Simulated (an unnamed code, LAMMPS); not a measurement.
# Liquid mixture of sulfolane and H2O at 340 K (192 atoms): a short ab initio trajectory, part 2 of 2

How do the atoms of liquid mixture of sulfolane and H2O at 340 K (192 atoms) move, and what local order do they keep?

unnamed code; Kohn-Sham DFT, PBE+D4, PAW (set soft_2), plane waves.

The cell: 28 O, 12 S, 48 C and 104 H. The network of contacts between molecules at the start is that of the classical potential that made the cell. The density was typed from a rule of thumb and may lie off the real one at this temperature. The Brillouin zone is sampled at Γ only, in a cell whose shortest periodic width is 13 Å.

So far, density (g/cm³): step 5 (structure statistics late in the run) 1.21.

## Step 6: Single point at the last frame

The last frame is solved again with fuller output, to read the electronic structure of a thermally displaced geometry.

Contents of input.yaml:

```yaml
crystal:
  lattice:
    - [12.77814, 0.0, 0.0]
    - [0.0, 12.77814, 0.0]
    - [0.0, 0.0, 12.77814]
  atoms:
    - { symbol: O, position: [0.62995, 0.4316, 0.91256] }
    - { symbol: S, position: [0.73745, 0.4019, 0.92796] }
    - { symbol: O, position: [0.81584, 0.39648, 0.84398] }
    - { symbol: C, position: [0.7366, 0.28266, 0.00288] }
    - { symbol: C, position: [0.74759, 0.31278, 0.11379] }
    - { symbol: C, position: [0.73452, 0.43504, 0.1229] }
    - { symbol: C, position: [0.78228, 0.48419, 0.02684] }
    - { symbol: H, position: [0.66492, 0.24435, 0.9818] }
    - { symbol: H, position: [0.80639, 0.24732, 0.97301] }
    - { symbol: H, position: [0.83333, 0.29709, 0.13264] }
    - { symbol: H, position: [0.70304, 0.27752, 0.17263] }
    - { symbol: H, position: [0.64897, 0.4409, 0.11851] }
    - { symbol: H, position: [0.76165, 0.46937, 0.19888] }
    - { symbol: H, position: [0.8701, 0.47446, 0.03304] }
    - { symbol: H, position: [0.76098, 0.56466, 0.00313] }
    - { symbol: O, position: [0.33557, 0.74975, 0.27834] }
    - { symbol: S, position: [0.33762, 0.84884, 0.33589] }
    - { symbol: O, position: [0.28508, 0.94367, 0.309] }
    - { symbol: C, position: [0.47683, 0.86058, 0.35234] }
    - { symbol: C, position: [0.47804, 0.88777, 0.47038] }
    - { symbol: C, position: [0.41201, 0.80584, 0.52572] }
    - { symbol: C, position: [0.3049, 0.81376, 0.47199] }
    - { symbol: H, position: [0.51834, 0.78983, 0.33956] }
    - { symbol: H, position: [0.49969, 0.92448, 0.29546] }
    - { symbol: H, position: [0.4528, 0.9658, 0.48712] }
    - { symbol: H, position: [0.55898, 0.89401, 0.49892] }
    - { symbol: H, position: [0.43458, 0.72384, 0.5172] }
    - { symbol: H, position: [0.40602, 0.82498, 0.61033] }
    - { symbol: H, position: [0.25442, 0.87642, 0.50145] }
    - { symbol: H, position: [0.25683, 0.74195, 0.46426] }
    - { symbol: O, position: [0.85658, 0.90453, 0.52801] }
    - { symbol: S, position: [0.91622, 0.99611, 0.55781] }
    [... 154 atom lines left out ...]
    - { symbol: O, position: [0.39167, 0.29479, 0.95236] }
    - { symbol: H, position: [0.45536, 0.27285, 0.91783] }
    - { symbol: H, position: [0.38921, 0.35576, 0.90738] }
    - { symbol: O, position: [0.21232, 0.78242, 0.72098] }
    - { symbol: H, position: [0.24061, 0.71457, 0.74474] }
    - { symbol: H, position: [0.17928, 0.80359, 0.78419] }
kpoints:
  mp_grid: { grid: [1, 1, 1] }
hamiltonian:
  xc: pbe
  dispersion: d4
scf:
  occupations: { method: fixed }
output:
  forces: true
  stress: true
  populations: true
  dos:
    method: { smearing: { sigma: 0.15 } }
    de: 0.1
    projected: { site_lists: { C: [C], H: [H], O: [O], S: [S] } }
  eigenvalues: true
  write_density: true
  write_potential: true
  volumetric_format: npy
  elf: true
```

Launch:

```console
$ dft run input.yaml --threads 4 --pin off --max-ram 8192MiB --backend cpu --events-out ev --progress --plain --runs-dir out
```

Elapsed: 50 s, on 4 threads of Arm Neoverse V2, shared host; peak memory 2.9 GiB; 3.2 min of CPU time.

The program notes that the exchange-correlation potential is rough where the density is thin.

Numbers from this run:

- free energy: -40412.6428 eV
- free energy per atom: -210.4825 eV/atom
- SCF cycles: 11
- pressure: 1.008 GPa
- r.m.s. force component: 0.9358 eV/Å
- longest force: 4.426 eV/Å
- Fermi energy: -0.7434 eV
- gap (highest filled to lowest empty level): 5.079 eV
- spilling of the projection: 0.01791

Neighbours are counted within 1.34 Å (H-C), 1.21 Å (H-O), 1.85 Å (C-C), 2.21 Å (C-S), 1.93 Å (O-S), the cutoffs taken from the dynamics.

Length of the force by element and coordination:

```
element  coordination  atoms  mean length of the force (eV/Å)  spread  least  most
      C           all     48                             1.99   0.879  0.492  4.43
      H           all    104                             1.03   0.553  0.198  3.78
      O           all     28                             1.34   0.692  0.449  2.81
      O             1     24                             1.35   0.648  0.449  2.81
      O             2      4                             1.26   0.909  0.539  2.78
      S           all     12                             2.27   0.906  0.935  4.01
```

Löwdin charges by element and coordination (they lack the spilled electrons, 0.050 e an atom on average):

```
element  coordination  atoms  mean charge (e)  spread   least    most
      C           all     48           -0.360  0.0935  -0.483  -0.239
      H           all    104            0.221  0.0534   0.151   0.401
      O           all     28           -0.748  0.0148  -0.771  -0.714
      O             1     24           -0.751  0.0129  -0.771  -0.727
      O             2      4           -0.730  0.0116  -0.745  -0.714
      S           all     12             2.07  0.0319    2.02    2.11
```

States in the cell by windows of 1 eV, zero at the Fermi level; the larger projections on atomic orbitals stand beside the total:

```
from (eV)  to (eV)  total   C p   O p   H s  S p   C s
      -14      -13    0.0   0.0   0.0   0.0  0.0   0.0
      -13      -12   23.4   2.3   0.1   5.0  2.3  13.2
      -12      -11   19.3   3.5   0.4   3.1  1.5   6.8
      -11      -10    5.3   0.9   0.1   0.8  0.4   1.9
      -10       -9    0.2   0.1   0.0   0.1  0.0   0.1
       -9       -8   38.7  10.7   2.5   9.1  2.6   9.5
       -8       -7    9.7   2.5   1.2   2.1  0.2   1.6
       -7       -6   39.3  16.2   8.7   6.4  4.0   0.5
       -6       -5   42.8  15.6  11.4   7.2  4.5   0.7
       -5       -4   63.4  24.8  17.4  10.0  6.5   0.9
       -4       -3   44.9  24.8   8.0   9.5  0.8   0.3
       -3       -2   59.1  31.3  13.1  12.3  0.3   0.5
       -2       -1   65.4  12.9  42.3   7.1  0.4   0.3
       -1        0   42.5   9.6  28.7   2.2  0.4   0.4
        0        1    2.1   0.7   1.3   0.1  0.0   0.0
        1        4    0.0   0.0   0.0   0.0  0.0   0.0
        4        5    0.4   0.0   0.0   0.1  0.1   0.0
```

With fixed occupations the program's Fermi level is the highest filled level; weight inside the gap is the broadening of levels at its edges.

Between -23 and -14 eV lie 80 more states.

The levels nearest the highest filled one (over half full), pooled over k-points and spins:

```
level less the highest filled one (eV)  occupation
                                -0.302           2
                                -0.254           2
                                -0.194           2
                                -0.155           2
                                -0.077           2
                                     0           2
                                  5.08           0
                                  5.16           0
                                  5.31           0
                                  5.56           0
                                  5.60           0
                                  5.63           0
```

ELF in the ac plane at fractional y = 0.283, with atoms of C and H and S and O within 0.2 Å of it. It is the smooth field of the valence electrons, not physical close to the nuclei.

Ten even steps from '0' (0.00 × 1e-1) to '9' (9.99 × 1e-1), each cell a mean:
```
000000000036886775200158874589840000
000000000036886799400013443444310000
000000000003566686100000000000000000
000000000000001110012100000001100001
000110000000000000133100000012200000
025786100000000000010000000001000000
358998300000000000000022100000000023
767985100000000000000011000000000488
864320134100000000000000000000000499
521000366200000000000002565210000036
000000110000000000000028998310000000
000000000000000001220028998200000000
000000001112332126996101442000000000
000000001244345547997200000000001100
000000001343027765652000000000047630
000000000268755457752000000000058740
000000001468851146445310000000013310
000000014642564476246630011000000000
000000014654686577545411588422431000
000000002344467775211005999758998300
000000000000269997200006998689999600
000267510000047875100001466568887300
000267620000111110000012468863110000
000001000014677742000157862376410000
```
Columns run along a (12.8 Å), rows up along c (12.8 Å). Atoms in or near the plane, at fractional coordinates: C at (0.74, 0.00), H at (0.83, 0.13), H at (0.70, 0.17), H at (0.10, 0.71), S at (0.34, 0.39), C at (0.51, 0.28), C at (0.31, 0.25), O at (0.39, 0.95), H at (0.46, 0.92).

Electrostatic potential energy in the ac plane at fractional y = 0.283, with atoms of C and H and S and O within 0.2 Å of it. With pseudopotentials it is smooth inside the atoms' cores, unlike the true potential.

Ten even steps from '0' (-36 eV) to '9' (6 eV), each cell a mean:
```
999999999999710179999998731157899999
999999999999710014899999987888999999
999999999999987756999999999999999999
999999999999999999999999999999999999
999999999999999999999999999999999999
999889999999999999999999999999999999
986238999999999999999999999999999999
887568999999999999999999999999999999
999999999999999999999999999999999999
999999999999999999999999899999999999
999999999999999999999997368999999999
999999999999999999999998679999999999
999999999987778999888999999999999999
999999999862014788789999999999999999
999999999830001666789999999999999999
999999999862114777789999999999999999
999999999864578873026999999999999999
999999999600068861005899999999999999
999999999721264356568999888999999999
999999999988872048999999514888899999
999999999999985269999999741154179999
999999999999998789999999861047789999
999999999999999999999999863478999999
999999999999988999999998710048999999
```
Columns run along a (12.8 Å; values clipped at the 3rd and 97th percentile), rows up along c (12.8 Å). Atoms in or near the plane, at fractional coordinates: C at (0.74, 0.00), H at (0.83, 0.13), H at (0.70, 0.17), H at (0.10, 0.71), S at (0.34, 0.39), C at (0.51, 0.28), C at (0.31, 0.25), O at (0.39, 0.95), H at (0.46, 0.92).

Mean Löwdin charges: C -0.36, H +0.22, O -0.75, S +2.07 e (they miss 1.8 % of the electrons, so they add up to more than the cell's charge). The largest share in the top eV of filled states is O p (69 % of the projected weight), and in the lowest eV of empty states H s (36 % of the projected weight).

The surroundings of S17, picked at random, nearest first, numbered as they follow in the input and with coordinates relative to it.

```
atom      x      y      z  distance (Å)  bonds  Löwdin charge (e)     Fx     Fy  Fz (eV/Å)
 S17   0.00   0.00   0.00          0.00      4               2.07   1.88  -3.41       0.96
 O18  -0.67   1.21  -0.34          1.43      1              -0.73  -0.89   1.43      -0.96
 O16  -0.03  -1.27  -0.74          1.46      1              -0.77  -1.34   0.02      -0.94
 C19   1.78   0.15   0.21          1.80      4              -0.45  -0.73   3.36       0.70
 C22  -0.42  -0.45   1.74          1.84      4              -0.44  -0.52   0.24      -0.38
 H24   2.07   0.97  -0.52          2.34      1               0.22   0.15  -0.67       0.86
 H30  -1.03  -1.37   1.64          2.37      1               0.20   0.53   0.29       0.37
 H29  -1.06   0.35   2.12          2.39      1               0.20   0.12   0.07       0.21
 H23   2.31  -0.75   0.05          2.43      1               0.24   0.27  -1.00      -0.41
 C20   1.79   0.50   1.72          2.53      4              -0.29   2.14  -0.58      -0.46
 C21   0.95  -0.55   2.43          2.66      4              -0.26  -1.11   0.42       0.58
 H86  -2.50  -1.17   0.35          2.78      1               0.18  -0.50   0.32       0.07
 H25   1.47   1.49   1.93          2.85      1               0.19  -1.01   0.90      -0.08
```

The column of bonds counts only the pairs H-C within 1.34 Å, H-O within 1.21 Å, C-C within 1.85 Å, C-S within 2.21 Å, O-S within 1.93 Å; other neighbours, such as metal atoms beside each other in a compound, aren't counted, and periodic images can show an atom twice.

## Step 7: Outcome

```yaml
mean_temperature_second_half: 372.4 K
temperature_swing_second_half: 15.98 K
slope_of_the_conserved_energy_against_time_by_least_squares: -0.1323 meV/atom/ps
free_energy_per_atom: -210.4825 eV/atom
pressure: 1.008 GPa
r_m_s_force_component: 0.9358 eV/Å
spacing_of_highest_filled_and_lowest_empty_level: 5.079 eV
wall_time_of_the_3_dft_runs: 42 min
```

In words: Over the second half of 90 fs the temperature averages 372 K with swings of 16 K r.m.s. The conserved energy stays within 0.12 meV/atom, peak to peak. The run spans 0.09 ps, too short for its means to be equilibrium values. Counting bonds as in the table, all C atoms have 4, all H atoms have 1, 86 % of O atoms have 1 and all S atoms have 4 bonded neighbours. Between filled and empty levels lie 5.08 eV (at Γ alone); a semilocal functional tends to put such gaps too low. In a disordered cell it changes from sample to sample and from frame to frame.

What to keep in mind: The network of contacts between molecules at the start is that of the classical potential that made the cell; DFT moved the atoms only locally, and no bond changed. The pressure of a single frame lacks the kinetic term, about 0.47 GPa here.

[Logs are printed without paths, hosts, clocks, repeated set-up lines and the standing remarks that a program may print on its own settings, such as how far it seeks lower states.]

[Hosts, paths, dates, database ids (printed as entryN), source tags and the programs' standing remarks are cut or masked in the printed files.]
